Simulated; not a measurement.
# Gate voltage at the highest density: 2H-WTe2 monolayer

A layer charged from one gate needs a voltage that grows with the carrier density; the slope is e over the total capacitance.

How it was computed: unnamed code, plane waves with PAW datasets (the program's set soft_2), PBE-D3(BJ); isolated slab, charged sheet 5 Å from the outer atoms behind model barriers, atoms held, Fermi-Dirac smearing of 0.02585 eV. The voltage is that of the gate against the layer's Fermi level, from the uncharged case, which has a gap of 1.20 eV.

```tsv
run	added electrons (10¹³ per cm²)	gate voltage (V)
run 1	−1.00	−1.29
run 2	−2.00	−1.99
run 3	−4.00	−3.40
run 4	−7.00	−5.53
run 5	−11.00	?
```

Q: Estimate the withheld value from the rows shown.

A least-squares line through the 4 rows shown has slope 0.7069 and intercept −0.5784; no row lies more than 0.01 V off it. The capacitance is 1.602/0.7069 = 2.27 µF/cm², against 1.77 µF/cm² for plates 5 Å apart in vacuum; it is the larger, as where the added charge has its centre outside the outer atoms (not examined here). The intercept is mostly the shift of the Fermi level from inside the gap to the band edge. At −11.00 it gives 0.7069 × (−11.00) + (−0.5784) = −8.35 V, beyond the rows fitted. Rounding and scatter of the rows alone allow about ±0.015 V there.

The run itself gives −8.38 V: a miss of −0.03 V, or 0.4 % of the value. The capacitance falls a little towards the highest density.

**Limits.** The gates are model sheets, not atoms, and low densities sample few k-points. Spin-orbit coupling is left out, which changes the bands of elements this heavy.

Measured cost of this study's runs, whether or not they are used above (PBE-D3(BJ), Te2W, 3 atoms, cutoff 420 eV), all on 4 threads of Arm Neoverse V1, shared host:

| run | charge | k-mesh | wall time |
| --- | --- | --- | --- |
| cell relaxation | 0 | 12×12×1 | 28 s |
| SCF, bands and DOS | 0 | 48×48×1 | 94 s |
| SCF | +0.010668 | 48×48×1 | 1.9 min |
| SCF | +0.021335 | 48×48×1 | 1.9 min |
| SCF | +0.042671 | 48×48×1 | 1.8 min |
| SCF | +0.074674 | 48×48×1 | 1.7 min |
| SCF | +0.117345 | 48×48×1 | 1.7 min |
| SCF, bands and DOS | -0.021335 | 48×48×1 | 1.9 min |
| SCF, bands and DOS | -0.064006 | 48×48×1 | 1.9 min |

[Logs are printed without paths, hosts, clocks, repeated set-up lines and the standing remarks that a program may print on its own settings, such as how far it seeks lower states.]
